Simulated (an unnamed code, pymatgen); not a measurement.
## Simulating diffraction from Sc₃AlSn

Wanted: positions, intensities and indices of the lines of Sc3AlSn. A made-up structure: cell and coordinates come from a PBEsol relaxation of a made-up starting structure.

Library: pymatgen 2026.9.24; kinematic powder X-ray diffraction, neutral independent atoms without anomalous dispersion, Lorentz-polarisation factor of an unpolarised beam without monochromator. For the neutron runs: kinematic powder neutron diffraction, constant wavelength, bound coherent scattering lengths of natural elements, Lorentz factor 1/(sin² θ cos θ), nuclear scattering alone.

## Run 1: Cu Kα1 X-rays, λ = 1.54056 Å

Contents of run.py:

```python
from pymatgen.analysis.diffraction.xrd import ATOMIC_SCATTERING_PARAMS, XRDCalculator
from pymatgen.core import Lattice, Structure

# the library's third Sn coefficient (2.118) makes f(Sn) 14 % too large; refitted to Waasmaier-Kirfel values
ATOMIC_SCATTERING_PARAMS["Sn"][2][0] = 2.78
s = Structure.from_spacegroup(
    "Pm-3m", Lattice.cubic(5.02059),
    ["Sn", "Sc", "Al"],
    [[0, 0, 0],
     [0.5, 0.5, 0],
     [0.5, 0.5, 0.5]], tol=1e-3)
print(s.composition.formula, "|", len(s), "sites | density %.3f g/cm^3" % s.density)
calc = XRDCalculator(wavelength="CuKa1")
pat = calc.get_pattern(s, two_theta_range=(5, 90))
print("2theta      d       I   hkl x multiplicity")
for tt, d, i, hkls in zip(pat.x, pat.d_hkls, pat.y, pat.hkls):
    if i >= 0.5:
        print("%7.3f %7.4f %7.2f  " % (tt, d, i) + " ".join("(" + " ".join(map(str, h["hkl"])) + ")x%d" % h["multiplicity"] for h in hkls))
```

```console
$ python run.py
```

```text
Sc3 Al1 Sn1 | 5 sites | density 3.681 g/cm^3
2theta      d       I   hkl x multiplicity
 17.651  5.0206   10.54  (1 0 0)x6
 25.063  3.5501   50.02  (1 1 0)x12
 30.822  2.8986  100.00  (1 1 1)x8
 35.739  2.5103   76.29  (2 0 0)x6
 40.128  2.2453    6.48  (2 1 0)x24
 44.149  2.0496   22.26  (2 1 1)x24
 51.437  1.7750   50.68  (2 2 0)x12
 54.809  1.6735    3.39  (3 0 0)x6 (2 2 1)x24
 58.047  1.5876    9.94  (3 1 0)x24
 61.175  1.5138   37.44  (3 1 1)x24
 64.211  1.4493   16.65  (2 2 2)x8
 67.171  1.3925    1.50  (3 2 0)x24
 70.068  1.3418   11.44  (3 2 1)x48
 75.715  1.2551    7.55  (4 0 0)x6
 78.482  1.2177    2.01  (4 1 0)x24 (3 2 2)x24
 81.223  1.1834    5.82  (4 1 1)x24 (3 3 0)x12
 83.943  1.1518   14.63  (3 3 1)x24
 86.650  1.1226   21.28  (4 2 0)x24
 89.349  1.0956    1.58  (4 2 1)x48
```

Run time: 1.1 s on 4 threads of Arm Neoverse V2 (shared host), peak memory 0.16 GiB.

19 lines are printed; the strongest is 111 at 30.82° (d = 2.899 Å).

## Run 2

sample.cif:

```cif
data_sample
_cell_length_a 5.02059
_cell_length_b 5.02059
_cell_length_c 5.02059
_cell_angle_alpha 90.0000
_cell_angle_beta 90.0000
_cell_angle_gamma 90.0000
_space_group_name_H-M_alt 'Pm-3m'
_space_group_IT_number 221
loop_
_space_group_symop_operation_xyz
  'x,y,z'
  '-x,-y,-z'
  '-y,x,z'
  'y,-x,-z'
  '-x,-y,z'
  'x,y,-z'
  'y,-x,z'
  '-y,x,-z'
  'x,-y,-z'
  '-x,y,z'
  '-y,-x,-z'
  'y,x,z'
  '-x,y,-z'
  'x,-y,z'
  'y,x,-z'
  '-y,-x,z'
  'z,x,y'
  '-z,-x,-y'
  'z,-y,x'
  '-z,y,-x'
  'z,-x,-y'
  '-z,x,y'
  'z,y,-x'
  '-z,-y,x'
  '-z,x,-y'
  'z,-x,y'
  '-z,-y,-x'
  'z,y,x'
  '-z,-x,y'
  'z,x,-y'
  '-z,y,x'
  'z,-y,-x'
  'y,z,x'
  '-y,-z,-x'
  'x,z,-y'
  '-x,-z,y'
  '-y,z,-x'
  'y,-z,x'
  '-x,z,y'
  'x,-z,-y'
  '-y,-z,x'
  'y,z,-x'
  '-x,-z,-y'
  'x,z,y'
  'y,-z,-x'
  '-y,z,x'
  'x,-z,y'
  '-x,z,-y'
loop_
_atom_site_label
_atom_site_type_symbol
_atom_site_fract_x
_atom_site_fract_y
_atom_site_fract_z
_atom_site_occupancy
  Sn1 Sn 0.000000 0.000000 0.000000 1
  Sc1 Sc 0.500000 0.500000 0.000000 1
  Al1 Al 0.500000 0.500000 0.500000 1
```

run.py:

```python
from pymatgen.analysis.diffraction.xrd import ATOMIC_SCATTERING_PARAMS, XRDCalculator
from pymatgen.core import Structure

# the library's third Sn coefficient (2.118) makes f(Sn) 14 % too large; refitted to Waasmaier-Kirfel values
ATOMIC_SCATTERING_PARAMS["Sn"][2][0] = 2.78
s = Structure.from_file("sample.cif")
print(s.composition.formula, "|", len(s), "sites | density %.3f g/cm^3" % s.density)
calc = XRDCalculator(wavelength=0.8266)
pat = calc.get_pattern(s, two_theta_range=(0, 1.57))
print("two_theta,d_spacing,intensity,reflections")
for tt, d, i, hkls in zip(pat.x, pat.d_hkls, pat.y, pat.hkls):
    if i < 2:
        continue
    print(f"{tt:.3f},{d:.4f},{i:.2f}," + " ".join("(" + " ".join(map(str, h["hkl"])) + ")x%d" % h["multiplicity"] for h in hkls))
```

```console
$ python run.py
```

```text
Sc3 Al1 Sn1 | 5 sites | density 3.681 g/cm^3
ValueError: max() iterable argument is empty
```

Run time: 1 s on 4 threads of Arm Neoverse V2, with other jobs on the host, peak memory 0.16 GiB.

What went wrong?

The fault: two-theta range typed in radians. The range is in degrees of 2θ, so 0 to 1.57 holds next to nothing. This output isn't the pattern of the compound under the conditions meant.

## Run 3: neutrons of λ = 1.5402 Å

run.py:

```python
from pymatgen.analysis.diffraction.neutron import NDCalculator
from pymatgen.core import Structure

s = Structure.from_file("sample.cif")
print(s.composition.formula, "|", len(s), "sites | density %.3f g/cm^3" % s.density)
calc = NDCalculator(wavelength=1.5402, debye_waller_factors={"Sn": 0.28, "Sc": 0.4, "Al": 0.39})
pat = calc.get_pattern(s, two_theta_range=(0, 105))
print("two_theta,d_spacing,intensity,reflections")
for tt, d, i, hkls in zip(pat.x, pat.d_hkls, pat.y, pat.hkls):
    if i < 0.1:
        continue
    print(f"{tt:.3f},{d:.4f},{i:.2f}," + " ".join("(" + " ".join(map(str, h["hkl"])) + ")x%d" % h["multiplicity"] for h in hkls))
```

```console
$ python run.py
```

```text
Sc3 Al1 Sn1 | 5 sites | density 3.681 g/cm^3
two_theta,d_spacing,intensity,reflections
17.647,5.0206,12.81,(1 0 0)x6
25.057,3.5501,0.96,(1 1 0)x12
30.814,2.8986,100.00,(1 1 1)x8
35.730,2.5103,77.93,(2 0 0)x6
40.118,2.2453,10.38,(2 1 0)x24
44.138,2.0496,0.64,(2 1 1)x24
51.424,1.7750,79.86,(2 2 0)x12
54.796,1.6735,7.35,(3 0 0)x6 (2 2 1)x24
58.032,1.5876,0.38,(3 1 0)x24
61.159,1.5138,86.23,(3 1 1)x24
64.194,1.4493,36.62,(2 2 2)x8
67.153,1.3925,4.17,(3 2 0)x24
70.049,1.3418,0.55,(3 2 1)x48
75.694,1.2551,21.44,(4 0 0)x6
78.460,1.2177,6.61,(4 1 0)x24 (3 2 2)x24
81.200,1.1834,0.33,(4 1 1)x24 (3 3 0)x12
83.919,1.1518,54.40,(3 3 1)x24
86.624,1.1226,72.21,(4 2 0)x24
89.322,1.0956,5.61,(4 2 1)x48
92.019,1.0704,0.19,(3 3 2)x24
97.432,1.0248,64.38,(4 2 2)x24
100.160,1.0041,3.14,(4 3 0)x24 (5 0 0)x6
102.912,0.9846,0.49,(4 3 1)x48 (5 1 0)x24
```

It took 1 s on 4 threads of Arm Neoverse V2, with other jobs on the host, peak memory 0.16 GiB.

23 lines are printed; the strongest is 111 at 30.81° (d = 2.899 Å).

**Reading.** The cell of run 1 is cubic, Pm-3m. In the true structure no condition holds for general hkl: the lattice is primitive. The space group sets no further condition on zones or rows. Absences alone leave P23, Pm-3, P432, P-43m and Pm-3m; intensities must choose among them.

[Logs are printed without paths, hosts, clocks, repeated set-up lines and the standing remarks that a program may print on its own settings, such as how far it seeks lower states.]

[A formula made up here can match a known compound.]
